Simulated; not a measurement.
# Simulated STM of Ga2SSe, 2 layers, AB, part 2 of 3

What would an STM show on Ga2SSe, 2 layers, AB at several biases?

Plane-wave DFT, PBE-D3(BJ), built-in PAW (the session's first sound run).

So far. Step 2 (Relaxing the slab): The lattice constant a goes from 3.705 to 3.681 Å.

## Step 3: Images and spectra

This step: plane-wave DFT, PBE-D3(BJ), built-in PAW; Tersoff-Hamann images.

In the Tersoff-Hamann model the current follows the density of the states between the Fermi level and the bias, at the tip's place. That density is a faint tail, so the mesh is dense, empty bands are added and converged tightly, and narrow windows give the spectrum.

The cell differs from the one that the last finished run ended in (c 55.009 → 29.523 Å).

input.yaml

```yaml
crystal:
  lattice:
    - [3.6813773339, 0.0, 0.0]
    - [-1.840688667, 3.1881662921, 0.0]
    - [0.0, 0.0, 29.5228426429]
  atoms:
    - { symbol: Se, position: [0.3333333333, 0.6666666667, 0.2879126547] }
    - { symbol: Ga, position: [0.0, 0.0, 0.3292838821] }
    - { symbol: Ga, position: [0.0, 0.0, 0.4121541057] }
    - { symbol: S, position: [0.3333333333, 0.6666666667, 0.4475685548] }
    - { symbol: Se, position: [0.6666666667, 0.3333333333, 0.5523884487] }
    - { symbol: Ga, position: [0.3333333333, 0.6666666667, 0.5936659111] }
    - { symbol: Ga, position: [0.3333333333, 0.6666666667, 0.6765544384] }
    - { symbol: S, position: [0.6666666667, 0.3333333333, 0.7120873453] }
kpoints:
  mp_grid: { grid: [18, 18, 1] }
hamiltonian:
  xc: pbe
  dispersion: d3bj
scf:
  occupations: { method: fermi_dirac, width: 0.05 }
  convergence: { dr2_threshold: 1.0e-09 }
  n_extra_bands: 15
efield:
  axis: 3
  dipole_correction: true
  ramp_position: 0.97
  ramp_width: 0.06
output:
  band_densities:
    - { e_range: [-1.0, 0] }
    - { e_range: [-1.5, 0] }
    - { e_range: [-2.5, 0] }
    - { e_range: [0, 1.0] }
    - { e_range: [0, 1.5] }
    - { e_range: [0, 2.5] }
    - { e_range: [-3.0, -2.8] }
    - { e_range: [-2.8, -2.6] }
    - { e_range: [-2.6, -2.4] }
    - { e_range: [-2.4, -2.2] }
    - { e_range: [-2.2, -2.0] }
    - { e_range: [-2.0, -1.8] }
    - { e_range: [-1.8, -1.6] }
    - { e_range: [-1.6, -1.4] }
    - { e_range: [-1.4, -1.2] }
    - { e_range: [-1.2, -1.0] }
    - { e_range: [-1.0, -0.8] }
    - { e_range: [-0.8, -0.6] }
    - { e_range: [-0.6, -0.4] }
    - { e_range: [-0.4, -0.2] }
    - { e_range: [-0.2, 0.0] }
    - { e_range: [0.0, 0.2] }
    - { e_range: [0.2, 0.4] }
    - { e_range: [0.4, 0.6] }
    - { e_range: [0.6, 0.8] }
    - { e_range: [0.8, 1.0] }
    - { e_range: [1.0, 1.2] }
    - { e_range: [1.2, 1.4] }
    - { e_range: [1.4, 1.6] }
    - { e_range: [1.6, 1.8] }
    - { e_range: [1.8, 2.0] }
    - { e_range: [2.0, 2.2] }
    - { e_range: [2.2, 2.4] }
    - { e_range: [2.4, 2.6] }
    - { e_range: [2.6, 2.8] }
    - { e_range: [2.8, 3.0] }
  band_residual_tolerance: 0.0001
  dos: { projected: true, e_range: [-5, 4] }
  write_potential: true
  write_density: true
  volumetric_format: npy
```

Command:

```sh
> dft run input.yaml --threads 2 --pin off --max-ram 3072MiB --backend cpu --events-out ev --progress --plain --runs-dir out
```

Numbers of over 12 decimals in the logs are rounded to 6 here.

Output:

```text
[...]
Crystal: 8 atoms, lattice volume = 346.505 Å³
Basis set: ecut = 420 eV, 6771 PW (Γ)
Bands: 63, of which v1, the nominal top of the filled ones, is band 48 counted from 1 (47 counted from 0)
Symmetry: 6 space group operations
[...]
k-points: 37 of 324 (time reversal used)
[...]
SCF iter   1: F=—  HF=-27881.205264 eV  |F-HF|=—  |Δ(HF+E_count)|=         —  Δρ=1.35e-3  dr2=3.10e-2  ethr=1.77e-3  p=-0.003 e·Å  D=-1.42e-3 V/Å  ΔV_dip=0.04 eV  dr2_dipole=1.35e-2  V_vac-E_F(+/−)=4.91/4.86 eV  ⟨swp⟩=6.6  Hψ=10082  notcnv=0  defer=60
efield: sawtooth ramp at fractional position 0.9700 (set: `efield.ramp_position`, or a place that a band, a saddle search or an elastic batch's reference lends), width 0.0600; the density the first Hamiltonian is built on has a dipole p = -0.003 e·Å; the dipole correction subtracts the counter field D = -1.42e-3 V/Å, which shifts the + side's vacuum level by +0.04 eV against the − side's; the planar-averaged density in the ramp window peaks in size at 2.5e-5 e/Å³
[...]
SCF iter   2: F=—  HF=-27881.203184 eV  |F-HF|=—  |Δ(HF+E_count)|=   2.08e-3  Δρ=1.25e-3  dr2=3.16e-2  ethr=3.23e-5  p=-0.056 e·Å  D=-2.93e-2 V/Å  ΔV_dip=0.87 eV  dr2_dipole=1.69e-2  V_vac-E_F(+/−)=5.18/4.31 eV  ⟨swp⟩=2.1  Hψ=3627  notcnv=0  defer=304
[...]
SCF iter  11: F=-27881.198370 eV  HF=-27881.198370 eV  |F-HF|=1.46e-11  |Δ(HF+E_count)|=   1.47e-9  Δρ=1.90e-7  dr2=1.84e-10  ethr=1.04e-12  p=-0.031 e·Å  D=-1.60e-2 V/Å  ΔV_dip=0.47 eV  dr2_dipole=5.11e-11  V_vac-E_F(+/−)=5.00/4.52 eV  ⟨swp⟩=16.0  Hψ=10566  notcnv=0
SCF 1 converged in 11 iterations: F = -27881.198370 eV  dr2 = 1.84e-10
[...]
WARN: The output density's exchange-correlation potential varies sharply where the density is thin. Do not read a vacuum level from v_tot or v_xc, or from such a field of the output density. On a cell that repeats whose density bears no net charge and no dipole along the vacuum's axis use v_es (v_loc + v_h of the components); under efield.dipole_correction with no amplitude use v_es + v_field, which holds any externa [...]
SCF converged after 11 iterations
Free energy (F): -27881.198370 eV
[...]
Internal energy: -27881.198370 eV  (E = F + TS)
E sigma→0 (E₀):  -27881.198370 eV
Fermi energy:    1.698369 eV
Dipole field:    D = -0.016034 V/Å  (p = -0.030703 e·Å, saw-weighted, corrected)
Work function:   Φ+ = 4.9976 eV   Φ− = 4.5242 eV
Levels:          The Fermi level and band energies are counted from a zero that moves with the ramp; work functions are not
[...]
--- Band table (eV; the first three rows and the last of 37) ---
  k-point 0: bands = [... 44 lower, 0.2096, 0.3863, 0.3863, 0.7497, 2.4913, 2.9983, 3.7074, 3.9850, ... 11 higher]
  k-point 1: bands = [... 44 lower, 0.1538, 0.2295, 0.3312, 0.7800, 2.7153, 3.1654, 3.9314, 4.2036, ... 11 higher]
  k-point 2: bands = [... 44 lower, 0.0013, 0.1803, 0.1923, 0.7882, 3.1609, 3.5163, 4.2734, 4.5144, ... 11 higher]
  k-point 36: bands = [... 44 lower, -1.2171, -1.1476, -0.9478, -0.8254, 2.9839, 3.1363, 3.9324, 4.1302, ... 11 higher]
--- Band densities, each state counted as filled ---
  window                                       electrons  max residual (eV)  cut levels
  e_range: [-1, 0]                              0.228395             3.0e-6           0
  e_range: [-1.5, 0]                            1.179012             3.0e-6           0
  e_range: [-2.5, 0]                            5.141975             3.6e-6           0
  e_range: [0, 1]                               0.098765             2.1e-5           0
  e_range: [0, 1.5]                             1.648148             4.7e-5           0
  e_range: [0, 2.5]                             7.259259             4.8e-5           0
  e_range: [-3, -2.8]                           1.654321             3.8e-6           0
  e_range: [-2.8, -2.6]                         1.401235             3.7e-6           0
  e_range: [-2.6, -2.4]                         1.117284             3.6e-6           0
  e_range: [-2.4, -2.2]                         1.067901             3.5e-6           0
  e_range: [-2.2, -2]                           0.740741             3.2e-6           0
  e_range: [-2, -1.8]                           0.555556             3.0e-6           0
  e_range: [-1.8, -1.6]                         0.709877             2.8e-6           0
  e_range: [-1.6, -1.4]                         0.827160             2.5e-6           0
  e_range: [-1.4, -1.2]                         0.271605             2.5e-6           0
  e_range: [-1.2, -1]                           0.222222             2.6e-6           0
  e_range: [-1, -0.8]                           0.228395             3.0e-6           0
  e_range: [-0.8, -0.6]                         0.000000                  -           0
  e_range: [-0.6, -0.4]                         0.000000                  -           0
  e_range: [-0.4, -0.2]                         0.000000                  -           0
  e_range: [-0.2, 0]                            0.000000                  -           0
  e_range: [0, 0.2]                             0.000000                  -           0
  e_range: [0.2, 0.4]                           0.000000                  -           0
  e_range: [0.4, 0.6]                           0.000000                  -           0
  e_range: [0.6, 0.8]                           0.006173             1.8e-5           0
  e_range: [0.8, 1]                             0.092593             2.1e-5           0
  e_range: [1, 1.2]                             0.351852             1.9e-5           0
  e_range: [1.2, 1.4]                           0.481481             4.6e-5           0
  e_range: [1.4, 1.6]                           1.030864             4.7e-5           0
  e_range: [1.6, 1.8]                           1.444444             4.8e-5           0
  e_range: [1.8, 2]                             1.037037             3.5e-5           0
  e_range: [2, 2.2]                             1.339506             4.7e-5           0
  e_range: [2.2, 2.4]                           1.018519             3.5e-5           0
  e_range: [2.4, 2.6]                           0.864198             3.4e-5           0
  e_range: [2.6, 2.8]                           0.148148             2.9e-5           0
  e_range: [2.8, 3]                             0.185185             3.1e-5           0
```

Wall time 30 s (2 threads of Intel Xeon 6975P-C (Granite Rapids), shared host); peak memory 1.2 GiB.

Numbers from this step:

- dipole along the normal: -0.03070 e·Å
- decay constant at -1 V: 1.224 Å⁻¹
- decay constant at -1.5 V: 1.279 Å⁻¹
- decay constant at -2.5 V: 1.325 Å⁻¹
- decay constant at +1 V: 1.166 Å⁻¹
- decay constant at +1.5 V: 1.092 Å⁻¹
- decay constant at +2.5 V: 1.025 Å⁻¹
- step between the vacuum levels: 0.4733 eV

Tip height over the top atom over a1 and a2. Constant current at the density 3.940e-05 e/Å^3, sample bias +1.5 V.

Ten even steps from '0' (2.83 Å) to '9' (3.12 Å):
```
5555555555444445555555555
5555544444333344444555555
5555443333222333344555555
5554433222222223344555555
5544332211111223344555665
5543321100001123345566666
5543221000001223455666666
5543210000001234556677766
5543210000012345567777776
5432210000122345677888776
5432210001223456778888776
5432211112234567888888876
5433221223345678899998876
5443222234456788999998876
5543333345567889999998876
5543333455678899999998876
5544444556778999999998776
5544445567788999999988776
5555555667888999999888766
5555556677888999998887766
5555556677888888888877665
5555566677778888877776665
5555566667777777777666655
5555556666666666666665555
5555555555555555555555555
```
Columns: a1 from 0 to 0.96; rows upwards: a2 from 0 to 0.96.

Tip height over the top atom over a1 and a2. Constant current at the density 1.515e-06 e/Å^3, sample bias +1 V.

Values in Å, 12 rows by 16 columns, each cell a mean:
```
2.87 2.88 2.89 2.91 2.93 2.95 2.96 2.97 2.96 2.96 2.94 2.92 2.91 2.89 2.88 2.87
2.90 2.89 2.89 2.88 2.88 2.88 2.88 2.88 2.88 2.88 2.89 2.89 2.89 2.90 2.90 2.90
2.94 2.92 2.89 2.86 2.83 2.82 2.81 2.82 2.83 2.86 2.89 2.92 2.94 2.95 2.96 2.95
2.98 2.94 2.89 2.84 2.80 2.78 2.79 2.82 2.86 2.91 2.95 2.99 3.02 3.03 3.03 3.01
3.00 2.95 2.89 2.83 2.79 2.79 2.82 2.87 2.93 2.99 3.04 3.07 3.09 3.10 3.08 3.05
3.02 2.96 2.89 2.84 2.82 2.84 2.89 2.96 3.02 3.08 3.12 3.14 3.15 3.14 3.12 3.08
3.01 2.95 2.89 2.86 2.86 2.91 2.97 3.04 3.09 3.15 3.17 3.19 3.19 3.17 3.13 3.08
2.99 2.93 2.89 2.88 2.91 2.97 3.03 3.10 3.15 3.19 3.20 3.21 3.19 3.16 3.11 3.06
2.95 2.91 2.89 2.91 2.95 3.02 3.07 3.13 3.17 3.19 3.20 3.19 3.17 3.13 3.08 3.02
2.91 2.89 2.89 2.93 2.98 3.04 3.09 3.13 3.16 3.17 3.17 3.15 3.12 3.07 3.02 2.97
2.88 2.88 2.90 2.94 2.98 3.03 3.07 3.10 3.12 3.12 3.11 3.09 3.05 3.00 2.95 2.91
2.86 2.87 2.90 2.93 2.97 3.00 3.03 3.05 3.05 3.05 3.03 3.00 2.97 2.93 2.90 2.87
```
Columns: a1 from 0 to 0.96; rows upwards: a2 from 0 to 0.96.

Tip height over the top atom over a1 and a2. Constant current at the density 1.302e-06 e/Å^3, sample bias -1.5 V.

Ten even steps from '_' (4.45 Å) to '@' (4.57 Å):
```
__........::::--------======--------::::........__
..........::::::::::--------::::::::::............
..............::::::::::::::::::..................
..................................................
::::::..........__________..........::::::::::::::
::::::......________________......::::::----------
----::::....______________....::::------========--
----::::..________________..::::----======++======
==--::::..______________..::::--====++++++++++++==
==----::..____________..::----==++++**********++++
====--::..__________..::--====++****########****++
++==--::..________..::--==++++**####%%%%%%####**++
++==--::....__....::--==++****##%%%%%%%%%%%%##****
==--::::........::::--==++**##%%@@@@@@@@@@%%##**++
==--::::......::::--==++**##%%@@@@@@@@@@@@%%##**++
==--::........::--==++**##%%@@@@@@@@@@@@@@%%##**++
----::......::----==++**##%%@@@@@@@@@@@@%%##**++==
--::::....::::--==++**##%%%%@@@@@@@@@@%%%%##**++==
::::......::::--==++**##%%%%@@@@@@@@%%%%##**++==--
::........::--====++**##%%%%@@@@@@%%%%##**++====--
..........::--==++++**####%%%%%%%%####**++++==--::
..........::--====++****##########****++====--::..
..........::--====++++************++++====--::....
____......::----====++++++**++++++====----::......
____......::::----======++++======----::::......__
```
Columns: a1 from 0 to 0.96; rows upwards: a2 from 0 to 0.96.

Tip height over the top atom over a1 and a2. Constant current at the density 8.688e-05 e/Å^3, sample bias -2.5 V.

Values in Å, 12 rows by 16 columns, each cell a mean:
```
2.81 2.83 2.85 2.88 2.91 2.94 2.95 2.96 2.96 2.95 2.93 2.90 2.87 2.84 2.82 2.81
2.86 2.85 2.85 2.85 2.85 2.86 2.86 2.86 2.86 2.86 2.85 2.85 2.86 2.86 2.86 2.86
2.91 2.89 2.86 2.82 2.80 2.78 2.77 2.78 2.80 2.83 2.86 2.89 2.92 2.93 2.94 2.93
2.97 2.92 2.86 2.81 2.76 2.73 2.74 2.78 2.83 2.89 2.94 2.98 3.01 3.02 3.02 3.00
3.00 2.95 2.87 2.80 2.75 2.74 2.78 2.85 2.92 2.99 3.04 3.08 3.10 3.10 3.09 3.06
3.02 2.95 2.87 2.81 2.78 2.81 2.87 2.95 3.02 3.09 3.13 3.15 3.16 3.15 3.12 3.09
3.01 2.94 2.86 2.82 2.83 2.89 2.96 3.04 3.10 3.15 3.18 3.20 3.20 3.18 3.14 3.09
2.98 2.91 2.86 2.85 2.89 2.96 3.03 3.11 3.15 3.19 3.21 3.22 3.20 3.17 3.12 3.06
2.94 2.88 2.85 2.88 2.94 3.01 3.08 3.14 3.18 3.20 3.21 3.20 3.18 3.14 3.08 3.02
2.88 2.85 2.85 2.90 2.97 3.04 3.09 3.14 3.17 3.18 3.18 3.16 3.12 3.08 3.01 2.95
2.83 2.82 2.85 2.91 2.97 3.03 3.08 3.11 3.13 3.13 3.12 3.09 3.05 2.99 2.93 2.87
2.80 2.82 2.85 2.90 2.95 3.00 3.03 3.05 3.06 3.05 3.03 3.00 2.95 2.90 2.85 2.82
```
Columns: a1 from 0 to 0.96; rows upwards: a2 from 0 to 0.96.

Density over a1 and a2. Constant height 4.5 Å over the top atom, sample bias -2.5 V.

Ten even steps from '_' (1.37 × 1e-6 e/Å³) to '@' (2.06 × 1e-6 e/Å³):
```
........::::::::------------------::::::::........
..........::::::::::::::::::::::::::::............
..................................................
::::....................................::::::::::
::::::........______________........::::::::::::::
::::::......________________......::::::----------
--::::....__________________....::::--------------
----::....________________....::----==============
----::....______________....::----==++++++++++++==
==--::....____________....::--====++**********++==
==--::....__________....::--==++++**########**++++
==--::....________....::--==++**######%%######**++
==--::....______....::--==++**####%%%%%%%%####**++
==--::............::--==++**##%%%%@@@@@@%%%%##**++
==--::..........::--==++**##%%%%@@@@@@@@%%%%##**++
----::........::----==++####%%@@@@@@@@@@%%####++==
--::::......::::--==++**##%%@@@@@@@@@@@@%%##**++==
--::::....::::--==++**####%%@@@@@@@@@@%%####**++==
::::......::::--==++**##%%%%@@@@@@@@%%%%##**++==--
::::....::::----==++**####%%%%%%%%%%####**++==----
::......::::----==++**######%%%%######**++==----::
........::::----==++****##########****++==----::::
........::::----==++++++********++++++==----::::..
........::::----======++++++++++======----::::....
........::::::------============------::::::......
```
Columns: a1 from 0 to 0.96; rows upwards: a2 from 0 to 0.96.

Table of local density of states 4 A over the top atom by energy, zero at the Fermi level of the run, which the smearing sets inside the gap; values in e/(Å³ eV):

```csv
energy (eV),mean over the cell,over S (atom 8),over Ga (atom 7)
-2.90,3.7e-6,5.8e-6,2.8e-6
-2.70,2.2e-6,4.8e-6,1.0e-6
-2.50,9.4e-7,2.0e-6,3.9e-7
-2.30,8.0e-7,1.5e-6,2.0e-7
-2.10,5.1e-7,1.2e-6,5.6e-8
-1.90,7.3e-7,1.5e-6,2.3e-7
-1.70,1.7e-6,3.1e-6,8.1e-7
-1.50,7.8e-6,1.1e-5,6.4e-6
-1.30,2.8e-6,4.5e-6,1.8e-6
-1.10,5.0e-6,6.9e-6,4.1e-6
-0.90,1.1e-5,1.3e-5,9.7e-6
-0.70,0,0,0
-0.50,0,0,0
-0.30,0,0,0
-0.10,0,0,0
0.10,0,0,0
0.30,0,0,0
0.50,0,0,0
0.70,3.3e-7,3.4e-7,3.3e-7
0.90,4.0e-7,6.9e-7,2.2e-7
1.10,3.3e-6,3.9e-6,2.9e-6
1.30,4.8e-6,5.3e-6,4.0e-6
1.50,1.6e-5,1.9e-5,1.4e-5
1.70,2.6e-5,2.9e-5,2.3e-5
1.90,2.8e-5,2.9e-5,2.6e-5
2.10,4.0e-5,4.0e-5,4.0e-5
2.30,2.8e-5,2.5e-5,3.0e-5
2.50,3.4e-5,3.5e-5,3.6e-5
2.70,4.9e-6,6.1e-6,4.4e-6
2.90,3.1e-5,3.3e-5,2.9e-5
```

States from 0 to 1.5 eV. Planar mean of the window's density against height over the top atom:

```csv
height over the top atom (Å),planar mean of the window's density (e/Å³)
1.50,9.2e-4
1.75,5.6e-4
2.00,3.3e-4
2.25,2.0e-4
2.50,1.2e-4
2.75,6.8e-5
3.00,3.9e-5
3.25,2.3e-5
3.50,1.3e-5
3.75,7.6e-6
4.00,4.4e-6
4.25,2.5e-6
4.50,1.5e-6
4.75,8.6e-7
5.00,5.1e-7
5.25,3.0e-7
5.50,1.8e-7
5.75,1.0e-7
6.00,6.2e-8
6.25,3.8e-8
6.50,2.3e-8
6.75,1.4e-8
```

Projected DOS per atom over height of the atomic layer and energy from the Fermi level. Layers: Se Ga Ga S Se Ga Ga S from below.

Ten even steps from '0' (0.00 states/eV) to '9' (1.85 states/eV), each cell a mean:
```
25512662
25510110
00000000
02102432
35433443
34533443
23320111
00100000
00000000
00000000
00000000
00000000
00001001
31124102
41114111
52126324
82159207
82186119
62284129
21262114
32245335
32362112
```
Columns: height of the atomic layer (Å) from 8.5 to 21.0 (not evenly spaced); rows upwards: energy from the Fermi level (eV) from -4.97 to 3.92.

Band density in the ca plane at fractional y = 0.667, with atoms of Se and S and Ga within 0.2 Å of it.

Ten even steps from '0' (-0.20 × 1e-2 Å⁻³) to '9' (1.91 × 1e-2 Å⁻³), each cell a mean:
```
00000000000000011111111011111111110101111111
00000000000000011110011011111111100001112111
00000000000000011111111111111111111111111111
00000000000000111111111111111111111111111111
00000000000000111122112110111112212321111111
00000000000000111232113211000124513752100011
00000000000000111233003211000125724962100011
00000000000000111122113211010124513742100011
00000000000000111111112111111112211321111111
00000000000000111111111111111111111111111111
```
Columns run along c (16.0 Å, from fractional 0.04 to 0.58 of the cell), rows up along a (3.7 Å). Atoms in or near the plane, at fractional coordinates: Se at (0.29, 0.33), S at (0.45, 0.33).

(Continued in part 3 of 3.)

[Logs are printed without paths, hosts, clocks, repeated set-up lines and the standing remarks that a program may print on its own settings, such as how far it seeks lower states.]

[Hosts, paths, dates, database ids (printed as entryN), source tags and the programs' standing remarks are cut or masked in the printed files.]
